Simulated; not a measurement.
# Photoemission of the MXene Hf3C2 with O ends, part 3 of 3

Aim: core-level components, unfolded bands and work function of the MXene Hf3C2 with O ends.

DFT, PBE, plane-wave PAW, default files, scalar-relativistic (the session's first sound run).

So far, work function, upper face (eV): step 2 (relaxing the atoms, PBE) 5.16; step 3 (bands by layer, PBE) 5.16; step 4 (with spin–orbit coupling, PBE spin-orbit) 5.15; step 5 (core levels by total-energy differences, PBE) 5.16.

**6. With LDA**

This step: DFT, LDA, plane-wave PAW, default files, scalar-relativistic.

System of this step: Hf3C2O2. The cell holds 7 atoms: 2 O, 3 Hf and 2 C. Cell: a = 3.276 Å, b = 3.276 Å, c = 21.700 Å, α = 90.0°, β = 90.0°, γ = 120.0°. It derives from Hf3C2. How the cell was made: MXene sheet; termination: O; lattice typed at the start. Regions: L1, 1 atom (1 O); L2, 1 atom (1 Hf); L3, 1 atom (1 C); in, 2 atoms (1 Hf and 1 C); rest, 2 atoms (1 Hf and 1 O). Vacuum lies along c.

The run is repeated with LDA on the same cell, to see how much the levels hang on the functional.

input.yaml reads:

```yaml
crystal:
  lattice:
    - [3.2759174925, 0.0, 0.0]
    - [-1.6379587463, 2.8370277692, 0.0]
    - [0.0, 0.0, 21.7]
  atoms:
    - { symbol: O, position: [0.6666666667, 0.3333333333, 0.6691440309] }
    - { symbol: Hf, position: [0.3333333333, 0.6666666667, 0.6259389225] }
    - { symbol: C, position: [0.0, 0.0, 0.5622348088] }
    - { symbol: Hf, position: [0.6666666667, 0.3333333333, 0.5] }
    - { symbol: C, position: [0.3333333333, 0.6666666667, 0.4377651912] }
    - { symbol: Hf, position: [0.0, 0.0, 0.3740610775] }
    - { symbol: O, position: [0.6666666667, 0.3333333333, 0.3308559691] }
kpoints:
  mp_grid: { grid: [12, 12, 1] }
scf:
  occupations: { method: fermi_dirac, width: 0.05 }
  n_extra_bands: 8
hamiltonian:
  xc: lda
  pseudopotentials: { kind: paw }
output:
  forces: true
  write_potential: true
  volumetric_format: []
  eigenstates:
    kpoints:
      - [0.33333333, 0.33333333, 0.0]
      - [0.31666667, 0.31666667, 0.0]
      - [0.3, 0.3, 0.0]
      - [0.28333333, 0.28333333, 0.0]
      - [0.26666667, 0.26666667, 0.0]
      - [0.25, 0.25, 0.0]
      # [... 40 more points ...]
      - [0.36666667, 0.26666667, 0.0]
      - [0.35, 0.3, 0.0]
    e_range: [-8.0, 4.0]
    unfold:
      supercell_matrix: [[1, 0, 0], [0, 1, 0], [0, 0, 1]]
      layers:
        axis: 3
        edges: [0.146524, 0.428475, 0.428575, 0.571424, 0.571524, 0.853476]
```

On the command line:

```bash
$ dft run input.yaml --threads 4 --pin off --max-ram 12288MiB --backend cpu --events-out ev --progress --plain --runs-dir out
```

The job ended after 11 s (4 threads of Arm Neoverse V1, shared host; peak memory 0.8 GiB).

Numbers from this step:

- free energy: -48035.3379 eV
- energy at zero smearing: -48035.3346 eV
- smearing term TS: 0.006545 eV
- Fermi energy: 4.450 eV
- symmetry operations: 12
- work function, upper face: 5.575 eV
- work function, lower face: 5.575 eV

A(k,E), total over k along the path and E. Zero: Fermi level.

Ten even steps from '_' (0.07 eV⁻¹) to '@' (5.54 eV⁻¹), each cell a mean:
```
++==::::::--==----====--------==------..____________..::==++
==--......__....--==++++==++++====--..______________..::--==
..::==--::........::--------====::::::..................::..
______..::------::::--++**++::..________..........____..____
____________..................::..__________________..______
______________________......____..::..____________..________
____________________..--====..______..::::::......__________
________________..::==--..::==--..______......::____________
______________..--==::..::..::--------::--------::..________
________....------::..........::::::::::::::....::--::..____
..::--==++**++==--::--======--::====--::::........::::::::..
****++++++==--------::......::--::::::----::::::::--==++++**
**++++--------==----::......::::----::::--============++****
======----::::..______........____..::....::::::::----======
::::------::....__________________..::====++++++****++==--::
====++++******++==--::::::::::::--++##%%%%####****++==++++==
@@##**++++++**##%%@@@@@@@@@@@@@@%%##==--::::......::--==**@@
::--============--------------------------..........::====::
______________......::::::::::::........::----::::----..____
____________________________________________::::::..________
____________________________________________________________
____________________________________________________________
```
Columns: k along the path (Å⁻¹) from 0 to 3.03; rows upwards: E (eV) from -7.7 to 3.49.

Peaks of A(k,E) at the labelled points: for each region the eleven nearest the zero at most, each over 6 % of that point's highest, less those above the energy where the solved bands run out; weight and spread sum the levels within three half widths or 0.3 eV, so near peaks share levels. Peaks of the spectral function, the first 40 of 73 rows:

```
point  weight on  E (eV)  A (1/eV)  weight near the peak  rms spread of levels (eV)
    K      total   -4.86     6.458                     5                      0.112
    K      total   -4.16     2.358                     1                          0
    K      total    -3.1     5.123                     3                      0.038
    K      total   -2.44     4.345                     3                      0.113
    K      total     2.7     3.545                     2                          0
    K      total    3.38     4.264                     3                      0.097
    K        top    -4.9     2.685                 2.137                      0.112
    K        top   -4.16     1.009                 0.457                          0
    K        top   -3.12     1.364                 0.787                       0.04
    K        top   -2.44     1.154                 0.816                      0.117
    K        top     2.7     1.287                 0.721                          0
    K        top    3.36     1.674                 1.069                      0.072
    K     middle   -4.82     1.176                 0.724                      0.044
    K     middle   -4.16      0.34                 0.086                          0
    K     middle   -3.08     2.411                 1.424                       0.03
    K     middle   -2.44     2.035                 1.366                      0.108
    K     middle     2.7      0.97                 0.557                          0
    K     middle    3.56     1.289                 0.861                      0.081
    Γ      total   -5.88     1.992                     1                          0
    Γ      total   -4.98     7.613                     5                      0.052
    Γ      total   -3.18     1.799                     1                          0
    Γ      total   -1.82     3.348                     2                          0
    Γ      total   -0.62     1.895                     1                          0
    Γ      total    0.32     3.419                     2                          0
    Γ      total    1.78     4.937                     3                      0.031
    Γ      total     2.7     3.668                     3                      0.265
    Γ      total    3.24     2.209                     3                      0.265
    Γ        top   -5.88     0.777                 0.372                          0
    Γ        top   -4.98     3.602                  2.37                      0.051
    Γ        top   -3.18     0.624                  0.35                          0
    Γ        top   -1.82     0.452                 0.249                          0
    Γ        top   -0.62     0.554                 0.303                          0
    Γ        top    0.32     0.824                 0.473                          0
    Γ        top    1.78     1.357                 0.804                      0.031
    Γ        top     2.7     1.645                 1.288                       0.25
    Γ        top    3.24     0.822                 1.288                       0.25
    Γ     middle    -5.9     0.438                 0.256                          0
    Γ     middle   -4.96     0.412                 0.259                      0.065
    Γ     middle   -3.18      0.55                   0.3                          0
    Γ     middle   -1.82     2.441                 1.501                          0
```

The planar mean, electrostatic potential oscillates, so the rows of the table below give means over windows of 1.01 Å about each position, cut where the curve ends. Its maxima inside the range that stand out by 2 % of the span (Å: eV): 9.0: -5.41, 10.0: -5.52, 11.7: -5.52, 12.7: -5.41. Its minima: 8.1: -12.9, 9.5: -7.31, 10.8: -12.2, 12.2: -7.31, 13.6: -12.9.

From the Fermi level. The planar mean, electrostatic potential by z; means over each step:

```
z (Å)  planar mean, electrostatic potential (eV)
 0.51                                       5.58
 1.52                                       5.58
 2.53                                       5.58
 3.54                                       5.57
 4.55                                       5.57
 5.56                                       5.44
 6.57                                      0.987
 7.58                                      -11.3
 8.59                                      -9.36
 9.60                                      -6.39
10.61                                      -10.4
11.62                                      -7.47
12.63                                      -6.81
13.64                                      -12.3
14.65                                      -5.80
15.66                                       4.76
16.67                                       5.55
17.68                                       5.57
18.69                                       5.58
19.70                                       5.58
20.71                                       5.58
```

Levels are drawn here with a half width of 0.2 eV, so heights of A(k,E) don't compare between steps with other widths.

The two runs compared:

```
                      quantity  this run  base run  difference
work function, upper face (eV)    5.5752    5.1555       0.420
work function, lower face (eV)    5.5752    5.1555       0.420
```

The two runs differ clearly in the work function, upper face: 5.58 eV against 5.16 eV.

**7. Spin texture**

This step: DFT, PBE, plane-wave PAW, default files, with spin-orbit coupling.

Spinor states on a small grid round the zone centre. With an inversion centre and no moments every level is a pair of opposite spins, so no net spin is expected.

input.yaml reads:

```yaml
crystal:
  lattice:
    - [3.2759174925, 0.0, 0.0]
    - [-1.6379587463, 2.8370277692, 0.0]
    - [0.0, 0.0, 21.7]
  atoms:
    - { symbol: O, position: [0.6666666667, 0.3333333333, 0.6691440309] }
    - { symbol: Hf, position: [0.3333333333, 0.6666666667, 0.6259389225] }
    - { symbol: C, position: [0.0, 0.0, 0.5622348088] }
    - { symbol: Hf, position: [0.6666666667, 0.3333333333, 0.5] }
    - { symbol: C, position: [0.3333333333, 0.6666666667, 0.4377651912] }
    - { symbol: Hf, position: [0.0, 0.0, 0.3740610775] }
    - { symbol: O, position: [0.6666666667, 0.3333333333, 0.3308559691] }
kpoints:
  mp_grid: { grid: [12, 12, 1] }
  band_path:
    path:
      - [-0.0782068, -0.0286257, 0.0]
      - [-0.0586551, -0.0384015, 0.0]
      - [-0.0391034, -0.0481774, 0.0]
      - [-0.0195517, -0.0579532, 0.0]
      - [0.0, -0.067729, 0.0]
      - [0.0195517, -0.0775049, 0.0]
      # [... 73 more points ...]
      - [0.0586551, 0.0384015, 0.0]
      - [0.0782068, 0.0286257, 0.0]
    npoints: 1
scf:
  occupations: { method: fermi_dirac, width: 0.05 }
  n_extra_bands: 16
hamiltonian:
  xc: pbe
  pseudopotentials: { kind: paw_fr }
output:
  forces: true
  write_potential: true
  volumetric_format: []
  fatbands: true
magnetization:
  noncollinear: true
  spin_orbit: true
```

Wall time 4.3 min (4 threads); peak memory 2.7 GiB; 17 min of CPU time.

This step gave:

```yaml
free_energy: -48864.8154 eV
energy_at_zero_smearing: -48864.8125 eV
smearing_term_ts: 0.005682 eV
fermi_energy: 4.864 eV
work_function_upper_face: 5.151 eV
work_function_lower_face: 5.151 eV
```

The spin that the program lists for each member of a degenerate pair is arbitrary, and the pair's sum vanishes, so no texture is drawn.

**8. Other settings: scf.n_extra_bands = 4**

This step: DFT, PBE, plane-wave PAW, default files, scalar-relativistic; changed: scf.n_extra_bands = 4.

Some settings are changed to see whether the read-outs move.

input.yaml reads:

```yaml
crystal:
  lattice:
    - [3.2759174925, 0.0, 0.0]
    - [-1.6379587463, 2.8370277692, 0.0]
    - [0.0, 0.0, 21.7]
  atoms:
    - { symbol: O, position: [0.6666666667, 0.3333333333, 0.6691440309] }
    - { symbol: Hf, position: [0.3333333333, 0.6666666667, 0.6259389225] }
    - { symbol: C, position: [0.0, 0.0, 0.5622348088] }
    - { symbol: Hf, position: [0.6666666667, 0.3333333333, 0.5] }
    - { symbol: C, position: [0.3333333333, 0.6666666667, 0.4377651912] }
    - { symbol: Hf, position: [0.0, 0.0, 0.3740610775] }
    - { symbol: O, position: [0.6666666667, 0.3333333333, 0.3308559691] }
kpoints:
  mp_grid: { grid: [12, 12, 1] }
scf:
  occupations: { method: fermi_dirac, width: 0.05 }
  n_extra_bands: 4
hamiltonian:
  xc: pbe
  pseudopotentials: { kind: paw }
output:
  forces: true
  write_potential: true
  volumetric_format: []
  dos:
    projected: true
    de: 0.05
    e_range: [-30, 12]
    method: { smearing: { sigma: 0.15, scheme: gaussian } }
```

It took 4.4 s on 4 threads; peak memory 0.83 GiB.

Numbers from this step:

| Property | Result |
| --- | --- |
| free energy | -48808.9366 eV |
| energy at zero smearing | -48808.9338 eV |
| smearing term TS | 0.005765 eV |
| Fermi energy | 4.860 eV |
| work function, upper face | 5.156 eV |
| work function, lower face | 5.156 eV |

This run's widths, added to any smearing of the DOS itself: Gaussian 0.1 eV, Lorentzian 0.1 eV plus 0.08 an eV of depth. Intensity against binding energy, zero at the Fermi level; values in % of the maximum within 13 eV:

```
binding energy (eV)  21.2 eV  60 eV  150 eV  1486.7 eV  8047.8 eV
                  0     6.76   3.86   0.438      0.396       1.25
                  2     67.8   34.2    1.95       1.55       8.68
                  4     61.0   60.6    4.06       1.45       6.14
                  6     28.5   25.4    2.51       1.64       4.99
                  8     3.15   4.43    2.93       2.87       3.57
                 10     11.7   17.9    15.1       15.2       18.8
                 12        -   55.4    89.3       88.9       88.9
                 14        -   4.60    6.34       6.31       6.77
                 16        -   2.65    2.08       1.97       2.80
                 18        -   10.7    2.69       1.71       5.76
                 20        -   3.36    1.03      0.766       2.48
                 22        -   1.17   0.456      0.428       1.73
                 24        -  0.940   0.299      0.336       2.32
                 26        -   1.35   0.238      0.364       4.54
                 28        -   3.69   0.280      0.737       14.4
```

Spectra as before, but with a recipe of its own (widths, and in some runs the light), which changes peak heights and what is resolved: Gaussian 0.1 eV, Lorentzian 0.1 eV plus 0.08 times the binding energy, unpolarised light, analyser at 60°, emission 0° from the normal, Fermi edge at 77 K; some photon energies differ too.

Side by side:

```
                      quantity  this run  base run  difference
work function, upper face (eV)    5.1556    5.1555      1.0e-4
work function, lower face (eV)    5.1556    5.1555      1.0e-4
```

The work function move by 0.00 eV at most against the base run, and the converged energy is the same to the last digits.

**9. Outcome**

```json
{
  "work function": "5.16 eV",
  "Hf core shifts among the listed atoms, from the last listed one": "+0.00 to +1.00 eV"
}
```

In words: The Fermi level of the MXene Hf3C2 with O ends lies 5.16 eV below the vacuum. Core shifts: Hf +0.00 to +1.00 eV. Among the sites run, the most bound Hf 4f level is that of Hf5 (layer 2), bonded to 3 O and 3 C; the least bound, 1.00 eV shallower, that of Hf13 (inner group), bonded to 6 C. That is the order that electronegative neighbours give as a rule, though screening of the hole enters too. At 21.2 eV the valence spectrum has its highest listed peaks within 9.75 eV at 1.4 eV (C 2p), 2.2 eV (C 2p), 2.9 eV (mixed, C 2p leading) and 4.7 eV (O 2p). At 1486.7 eV the valence spectrum has its highest listed peak within 13 eV at 11.8 eV (Hf 4f). The shell named is the one with most of the intensity, cross sections included, not always the one with most states there. With spin-orbit coupling on, the work function stays within 0.02 eV. With LDA, the work function moves from 5.16 to 5.58 eV. Semilocal functionals put filled localised shells such as Hf 4f too near the top of the filled states. The window's lower edge cuts through the Hf 5p line, so its counts, centres and shares of the area are artefacts of the cut. Small or evenly spaced maxima in the DOS and spectra can be ripples of the k-mesh.

[Logs are printed without paths, hosts, clocks, repeated set-up lines and the standing remarks that a program may print on its own settings, such as how far it seeks lower states.]

[Hosts, paths, dates, database ids (printed as entryN), source tags and the programs' standing remarks are cut or masked in the printed files.]

[Maps of the electrostatic potential energy from the program leave out the sawtooth potential of an applied field or a dipole correction, so their vacuum need not be flat; work functions include it.]
